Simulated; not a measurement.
# NbGePd in the AlB2 type: electron–phonon coupling and resistivity

The plan: relax NbGePd in the AlB2 type, check its phonons, and, if the lattice is stable, compute its Eliashberg function and ρ(T).

Method: DFT PBE, scalar-relativistic, plane waves, PAW; PAW set soft_1.

Report form: the programs' logs are mostly left out.

The structure was built from a prototype and need not be the compound's stable phase.

### 1. The structure

It takes space group P-6m2 (No. 187, hexagonal). The conventional cell has a = 3.932 Å, b = 3.932 Å, c = 4.129 Å, α = 90.00°, β = 90.00°, γ = 120.00°. Nearest to Nb lie 6 Ge at 3.07 Å and 6 Pd at 3.07 Å. Ge has 3 Pd at 2.27 Å and 6 Nb at 3.07 Å nearest. Nearest to Pd lie 3 Ge at 2.27 Å and 6 Nb at 3.07 Å. Farther neighbours are not listed.

### 2. Relaxing cell and atoms

The structure is brought to rest under this functional.

File input.yaml:

```yaml
crystal:
  lattice:
    - [3.93213, 0.0, 0.0]
    - [-1.96606, 3.40532, 0.0]
    - [0.0, 0.0, 4.12874]
  atoms:
    - { symbol: Nb, position: [0.0, 0.0, 0.0] }
    - { symbol: Ge, position: [0.33333333, 0.66666667, 0.5] }
    - { symbol: Pd, position: [0.66666667, 0.33333333, 0.5] }
kpoints:
  mp_grid: { grid: [9, 9, 8] }
hamiltonian:
  xc: pbe
  pseudopotentials: { kind: paw, paw: { folder: soft_1 } }
scf:
  occupations: { method: gaussian, width: 0.1 }
output:
  forces: true
  stress: true
  eigenvalues: true
relax:
  adjacent_minimum: "off"
  f_tol: 0.005
  max_steps: 80
  cell: { stress_tol: 0.05 }
```

The run is started by

```bash
$ dft run input.yaml --threads 4 --pin off --max-ram 12288MiB --backend cpu --events-out ev --progress --plain --runs-dir out
```

Run time: 26 s. Hardware: 4 threads of Arm Neoverse V2, shared host; peak memory 0.47 GiB.

Step by step:

```csv
step,energy less that of the first step (eV),largest force component (eV/Å),pressure (GPa),volume (Å³)
1,0.0000,0.0000,-1.16,55.28
2,-0.3715,0.0000,-1.24,53.93
3,-0.6758,0.0000,-0.99,52.56
4,-0.9149,0.0000,0.02,51.07
5,-1.1456,0.0000,-0.20,50.01
6,-1.3617,0.0000,1.39,48.59
7,-1.4678,0.0000,-0.42,48.33
8,-1.4700,0.0000,-0.06,48.28
9,-1.4700,0.0000,0.01,48.27
10*,-1.4741,0.0000,0.16,48.27
11,-1.4741,0.0000,0.00,48.30
12*,-1.4741,0.0000,0.00,48.30
```

Relaxation steps marked * repeat the geometry before them on a plane-wave basis chosen anew for their cell, so energy and pressure can jump there.

The run keeps the 12 symmetry operations that it works with, so distortions that break them were not tested.

```csv
cell as run,before,after,change
a (Å),3.932,4.357,+10.8 %
b (Å),3.932,4.357,+10.8 %
c (Å),4.129,2.938,-28.8 %
volume (Å³/atom),18.43,16.10,-12.6 %
```

Final coordinates:

```xyz
3
Lattice="4.3569 0.0000 0.0000 -2.1785 3.7732 0.0000 0.0000 0.0000 2.9383" Properties=species:S:1:pos:R:3 pbc="T T T"
Nb    0.0000    0.0000    0.0000
Ge    0.0000    2.5155    1.4691
Pd    2.1785    1.2577    1.4691
```

Numbers from this step:

```yaml
pressure: -7.88e-5 GPa
volume_per_atom: 16.10 Å³/atom
metallic_on_mesh: yes
gap_on_the_k_mesh: 0 eV
```

The largest force is now zero by symmetry and the largest stress component 0.013 GPa.

### 3. Relaxation

The relaxation is repeated from the new cell as a check.

input.yaml, the sections that differ from step 2:

```yaml
crystal:
  lattice:
    - [4.3569451324, -3.1986e-06, 0.0]
    - [-2.1784697961, 3.7732267669, 0.0]
    - [0.0, 0.0, 2.9382776911]
  atoms:
    - { symbol: Nb, position: [0.0, 0.0, 0.0] }
    - { symbol: Ge, position: [0.3333333333, 0.6666666667, 0.5] }
    - { symbol: Pd, position: [0.6666666667, 0.3333333333, 0.5] }
kpoints:
  mp_grid: { grid: [9, 9, 10] }
# hamiltonian, scf, output, relax: as in step 2
```

Wall time 12 s (4 threads); peak memory 0.46 GiB.

Little changed from the start: no atom moved by 0.005 Å and no cell edge by 0.1 %.

This step gave:

- pressure: 3.05e-5 GPa
- volume per atom: 16.09 Å³/atom

The largest force is now zero by symmetry and the largest stress component 4.9e-5 GPa.

### 4. Tight relaxation

No force is left; the cell is relaxed once more with another smearing and tight thresholds.

input.yaml, the sections that differ from step 3:

```yaml
crystal:
  lattice:
    - [4.3543668462, -3.1967e-06, 0.0]
    - [-2.1771806547, 3.7709939046, 0.0]
    - [0.0, 0.0, 2.9404152842]
  atoms:
    - { symbol: Nb, position: [0.0, 0.0, 0.0] }
    - { symbol: Ge, position: [0.3333333333, 0.6666666667, 0.5] }
    - { symbol: Pd, position: [0.6666666667, 0.3333333333, 0.5] }
scf:
  occupations: { method: methfessel_paxton, width: 0.2 }
relax:
  adjacent_minimum: "off"
  f_tol: 0.001
  max_steps: 60
  cell: { stress_tol: 0.01 }
# kpoints, hamiltonian, output: as in step 3
```

Run time: 8.6 s. Hardware: 4 threads; peak memory 0.46 GiB; 32 s of CPU time.

Little changed from the start: no atom moved by 0.005 Å and no cell edge by 0.1 %.

This step gave:

```yaml
pressure: 1.86e-4 GPa
```

The largest force is now zero by symmetry and the largest stress component 3.3e-4 GPa, small enough for phonons.

### 5. Phonons: q 2×2×2, k 4×4×6

Couplings are defined for a stable lattice alone, so phonons come first.

File input.yaml:

```yaml
crystal:
  lattice:
    - [4.3540927197, -3.1965e-06, 0.0]
    - [-2.1770435916, 3.7707565039, 0.0]
    - [0.0, 0.0, 2.9405402541]
  atoms:
    - { symbol: Nb, position: [0.0, 0.0, 0.0] }
    - { symbol: Ge, position: [0.3333333333, 0.6666666667, 0.5] }
    - { symbol: Pd, position: [0.6666666667, 0.3333333333, 0.5] }
kpoints:
  mp_grid: { grid: [4, 4, 6] }
hamiltonian:
  xc: pbe
  pseudopotentials: { kind: paw, paw: { folder: soft_1 } }
scf:
  occupations: { method: methfessel_paxton, width: 0.2 }
output:
  eigenvalues: true
phonons:
  method: dfpt
  qmesh: [2, 2, 2]
  temperatures: { t_max: 1000, t_step: 50 }
  qpath:
    path:
      - [[0.0, 0.0, 0.0], [0.5, 0.0, 0.0], [0.33333333, 0.33333333, 0.0], [0.0, 0.0, 0.0], [0.0, 0.0, 0.5], [0.5, 0.0, 0.5], [0.33333333, 0.33333333, 0.5], [0.0, 0.0, 0.5]]
      - [[0.5, 0.0, 0.5], [0.5, 0.0, 0.0]]
      - [[0.33333333, 0.33333333, 0.5], [0.33333333, 0.33333333, 0.0]]
    npoints: 10
```

Wall time 34 s (4 threads); peak memory 0.54 GiB.

Numbers from this step:

```yaml
zero_point_energy: 0.08415 eV/cell
share_of_imaginary_modes_in_the_plain_interpolation_between_solved_wavevectors: 0
highest_frequency_solved_or_plainly_interpolated: 257.0 cm⁻¹
debye_temperature_second_moment: 300 K
```

Solved on the 2×2×2 mesh alone; all other wavevectors are interpolated. The phonon branches at the labelled points (cm⁻¹):

```csv
point,branch 1,branch 2,branch 3,branch 4,branch 5,branch 6,branch 7,branch 8,branch 9
Γ,0,0,0,75,135,198,198,241,241
halfway,50,51,79,112,130,160,164,242,252
M,72,81,89,121,121,128,176,225,257
halfway,73,82,94,116,118,120,188,225,253
K,74,82,106,108,111,114,202,222,248
halfway,56,58,80,126,129,154,155,242,252
Γ,0,0,0,75,135,198,198,241,241
halfway,80,80,85,98,156,188,188,240,240
A,95,128,128,139,166,166,175,238,238
halfway,100,116,117,119,168,181,190,229,239
L,90,109,118,125,167,170,204,224,239
halfway,92,101,112,138,168,178,202,211,246
H,92,96,108,152,164,187,197,199,249
halfway,101,111,112,123,171,181,193,223,242
A,95,128,128,139,166,166,175,238,238
jump to L,90,109,118,125,167,170,204,224,239
halfway,80,97,102,127,147,149,188,224,250
M,72,81,89,121,121,128,176,225,257
jump to H,92,96,108,152,164,187,197,199,249
halfway,76,89,102,134,146,151,198,216,248
K,74,82,106,108,111,114,202,222,248
```

Lowest modes at the softest wavevector of the mesh. Modes at q = (0.500, 0.500, 0.000), with each element's share of the kinetic energy:

```csv
mode,frequency (cm⁻¹),Nb %,Ge %,Pd %
1,71.6,7,89,4
2,80.6,20,20,59
3,89.1,36,11,54
4,121.3,44,27,29
5,121.3,58,0,42
6,127.7,65,33,2
```

Displacements in mode 1 (71.6 cm⁻¹), the largest set to 1, in the home cell:
```
Nb1  0.00  0.00 -0.24
Ge2  0.00  0.00 -1.00
Pd3  0.00  0.00 -0.18
```

Displacements in mode 3 (89.1 cm⁻¹), the largest set to 1, in the home cell:
```
Nb1  0.00  0.00 -0.88
Ge2  0.00  0.00  0.54
Pd3  0.00  0.00 -1.00
```

Among the solved wavevectors the lowest mode, translations apart, is 71.6 cm⁻¹, so these are real on this k mesh.

### 6. Resistivity: q 2×2×2, k 4×4×6, scattering 8×8×8

The cheapest meshes give a first estimate and the cost of a run.

Changes to input.yaml since step 5:

```diff
@@ -28 +28,6 @@
     npoints: 10
+  electrical_resistivity:
+    mesh: [8, 8, 8]
+    temperatures: [20.0, 50.0, 77.0, 100.0, 150.0, 200.0, 300.0, 400.0, 600.0, 800.0]
+  superconductivity: { mesh: [8, 8, 8], eliashberg_equations: false }
+  electron_occupations: "off"
```

Run time: 60 s. Hardware: 4 threads; peak memory 0.67 GiB; 3.7 min of CPU time.

This step gave:

```
resistivity at 300 K                 : 45.9 μΩ cm, mean of the axes
coupling constant λ                  : 0.6385
density of states at the Fermi level : 1.181 states/eV a spin and cell
log mean phonon energy ħω_log        : 14.37 meV
transport coupling constant λ_tr     : 0.6276, 0.6276, 0.6741 (xx, yy, zz)
Drude plasma energy                  : 3.724, 3.724, 4.835 eV (xx, yy, zz)
resistivity times mean free path     : 13.83, 13.83, 7.959 × 10⁻¹⁶ Ω m² (xx, yy, zz)
second-moment phonon energy ħω₂      : 16.20 meV
```

The Eliashberg function α²F has structure finer than the step of the table below, so its rows give means over 1 meV, whole bins alone (the curve runs from 0.124 to 31.7 meV). Peaks (meV: height): α²F 12.1: 0.605, 15.3: 0.633, 20.8: 0.558, 22.0: 0.380, 30.0: 0.155; α²F tr 12.1: 0.619, 15.3: 0.661, 20.8: 0.484, 22.0: 0.367, 28.0: 0.135.

Eliashberg function α²F against phonon energy; means over each step:

```csv
phonon energy (meV),α²F,α²F tr
1,6.6e-6,0
2,1.8e-4,1.0e-4
3,8.8e-4,5.1e-4
4,0.00332,0.00212
5,0.00715,0.00551
6,0.0134,0.0125
7,0.0225,0.0231
8,0.0415,0.0449
9,0.0979,0.109
10,0.217,0.240
11,0.371,0.422
12,0.529,0.551
13,0.469,0.415
14,0.321,0.251
15,0.305,0.319
16,0.284,0.301
17,0.140,0.172
18,0.106,0.140
19,0.121,0.151
20,0.197,0.209
21,0.363,0.334
22,0.352,0.324
23,0.230,0.183
24,0.165,0.130
25,0.0731,0.0659
26,0.0218,0.0151
27,0.0546,0.0490
28,0.112,0.114
29,0.0730,0.0770
30,0.107,0.0986
31,0.0703,0.0939
```

By its own test the run is not converged in the mesh. λ = 0.638 and 45.9 μΩ cm at 300 K. The run's own test puts 6 % between its two finest meshes on the component of the resistivity at 300 K that moves most, so it is not converged. By the run's own test λ moves by 29 % between its two finest scattering meshes.

### 7. Resistivity: q 3×3×2, k 6×6×8, scattering 8×8×12

The next rung changes the q mesh, which sets the reach of the force constants and couplings; the k mesh of the density and its response; the scattering mesh, which samples the Fermi surface.

Changes to input.yaml since step 6:

```diff
@@ -10,3 +10,3 @@
 kpoints:
-  mp_grid: { grid: [4, 4, 6] }
+  mp_grid: { grid: [6, 6, 8] }
 hamiltonian:
@@ -20,3 +20,3 @@
   method: dfpt
-  qmesh: [2, 2, 2]
+  qmesh: [3, 3, 2]
   temperatures: { t_max: 1000, t_step: 50 }
@@ -29,5 +29,4 @@
   electrical_resistivity:
-    mesh: [8, 8, 8]
+    mesh: [8, 8, 12]
     temperatures: [20.0, 50.0, 77.0, 100.0, 150.0, 200.0, 300.0, 400.0, 600.0, 800.0]
-  superconductivity: { mesh: [8, 8, 8], eliashberg_equations: false }
-  electron_occupations: "off"
+  superconductivity: { mesh: [8, 8, 12] }
```

Wall time 3.6 min (4 threads); peak memory 0.93 GiB.

Numbers from this step:

* zero point energy: 0.08331 eV/cell
* highest frequency, solved or plainly interpolated: 257.7 cm⁻¹
* Debye temperature (second moment): 298 K
* resistivity at 300 K: 54.25 μΩ cm, mean of the axes
* coupling constant λ: 0.734
* density of states at the Fermi level: 1.214 states/eV a spin and cell
* log mean phonon energy ħω_log: 13.49 meV
* transport coupling constant λ_tr: 0.7114, 0.7114, 0.7615 (xx, yy, zz)
* Drude plasma energy: 3.641, 3.641, 4.719 eV (xx, yy, zz)
* resistivity times mean free path: 13.88, 13.88, 8.301 × 10⁻¹⁶ Ω m² (xx, yy, zz)
* second-moment phonon energy ħω₂: 15.34 meV

Resistivity, by row:

```csv
T (K),ρ_xx (μΩ cm),ρ_yy,ρ_zz,"ρ by Ziman's lowest order, mean","ρ by relaxation times, mean",within 2 % of the coarser mesh
20,0.1319,0.1319,0.08238,0.2128,0.124,no
50,4.173,4.173,2.628,4.369,3.619,no
77,10.62,10.62,6.757,10.02,9.205,no
100,16.39,16.39,10.45,14.97,14.23,no
150,28.46,28.46,18.17,25.44,24.8,no
200,39.9,39.9,25.5,35.48,34.83,no
300,61.57,61.57,39.59,54.74,53.88,no
400,82.18,82.18,53.31,73.33,72.1,no
600,121.4,121.4,80.05,109.3,107,no
800,159.1,159.1,105.9,144.2,140.6,no
```

By its own test the run is not converged in the mesh. λ = 0.734 and 54.2 μΩ cm at 300 K, against 0.638 and 45.9 in the run with q 2×2×2, k 4×4×6, scattering 8×8×8 (+15.0 % and +18.2 %). The run's own test puts 59 % between its two finest meshes on the component of the resistivity at 300 K that moves most, more than that change. By the run's own test λ moves by 12 % between its two finest scattering meshes.

### 8. Electron–phonon run: scattering mesh 18×18×16

The next rung changes the scattering mesh, which samples the Fermi surface.

Changes to input.yaml since step 7:

```diff
@@ -29,4 +29,4 @@
   electrical_resistivity:
-    mesh: [8, 8, 12]
+    mesh: [18, 18, 16]
     temperatures: [20.0, 50.0, 77.0, 100.0, 150.0, 200.0, 300.0, 400.0, 600.0, 800.0]
-  superconductivity: { mesh: [8, 8, 12] }
+  superconductivity: { mesh: [18, 18, 16] }
```

It took 5.4 min on 4 threads; peak memory 1.7 GiB; 21 min of CPU time.

Numbers from this step:

* resistivity at 300 K: 50.1 μΩ cm, mean of the axes
* coupling constant λ: 0.679
* density of states at the Fermi level: 1.131 states/eV a spin and cell
* log mean phonon energy ħω_log: 13.52 meV
* transport coupling constant λ_tr: 0.6519, 0.6519, 0.7254 (xx, yy, zz)
* Drude plasma energy: 3.963, 3.963, 3.912 eV (xx, yy, zz)
* resistivity times mean free path: 12.43, 12.43, 10.89 × 10⁻¹⁶ Ω m² (xx, yy, zz)
* second-moment phonon energy ħω₂: 15.38 meV

By its own test the run is not converged in the mesh. λ = 0.679 and 50.1 μΩ cm at 300 K, against 0.734 and 54.2 in the run with q 3×3×2, k 6×6×8, scattering 8×8×12 (-7.5 % and -7.6 %). The run's own test puts 39 % between its two finest meshes on the component of the resistivity at 300 K that moves most, more than that change.

[end of part 1 of 2]

[Logs are printed without paths, hosts, clocks, repeated set-up lines and the standing remarks that a program may print on its own settings, such as how far it seeks lower states.]

[Hosts, paths, dates, database ids (printed as entryN), source tags and the programs' standing remarks are cut or masked in the printed files.]
